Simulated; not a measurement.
Computed results, one entry a study.

```xyz
3
Lattice="3.780 0.000 0.000 -1.890 3.273 0.000 0.000 0.000 4.544" Properties=species:S:1:pos:R:3 pbc="T T T" subject="SrZnB in the AlB2 type: Migdal–Eliashberg transition temperature" method="DFT PBEsol, scalar-relativistic, plane waves, PAW; PAW set soft_1" program="unnamed code" settings_of_one_run="cutoff 420 eV, 9×9×6 k-mesh, Methfessel-Paxton occupations, smearing width 0.2 eV, 12×12×12 scattering mesh, 3×3×2 q-mesh, PAW set soft 1" cost="9 runs, 18 min in all on 4 threads of Arm Neoverse V2, shared host (the runs of this entry)" notes="The structure was built from a prototype and need not be the compound’s stable phase. The program’s warnings: eigensolver not converged. The resistivity is not converged: the component that moves most changes by 36 % between the two finest meshes at 300 K. The structure is a hand-built model. By the run’s own test λ is not converged in the fine mesh: it moves by 4 % between the two finest. The run’s transport test calls it not converged in the mesh; ρ(300 K) moves by 36 % in the component that moves most. The compound is a prototype filled by a generator; whether it can be made, and whether it orders so, was not tested. μ* is a typed number, phonons are harmonic, and spin fluctuations are left out; at μ* = 0.13 McMillan’s formula turns 1 % in λ into about 5.0 % in Tc." meshes="q 3×3×2, k 9×9×6, scattering 12×12×12" coupling_constant_lambda="0.499" log_mean_phonon_energy_omega_log="20.8 meV" allen_dynes_tc_at_mu_star_0p1="2.98 K" allen_dynes_tc_at_mu_star_0p13="1.79 K" anisotropic_eliashberg_tc_at_mu_star_0p1="3.39 K" anisotropic_eliashberg_tc_at_mu_star_0p13="2.19 K"
Sr    0.000    0.000    0.000
B     0.000    2.182    2.272
Zn    1.890    1.091    2.272
```

[Logs are printed without paths, hosts, clocks, repeated set-up lines and the standing remarks that a program may print on its own settings, such as how far it seeks lower states.]

[Hosts, paths, dates, database ids (printed as entryN), source tags and the programs' standing remarks are cut or masked in the printed files.]
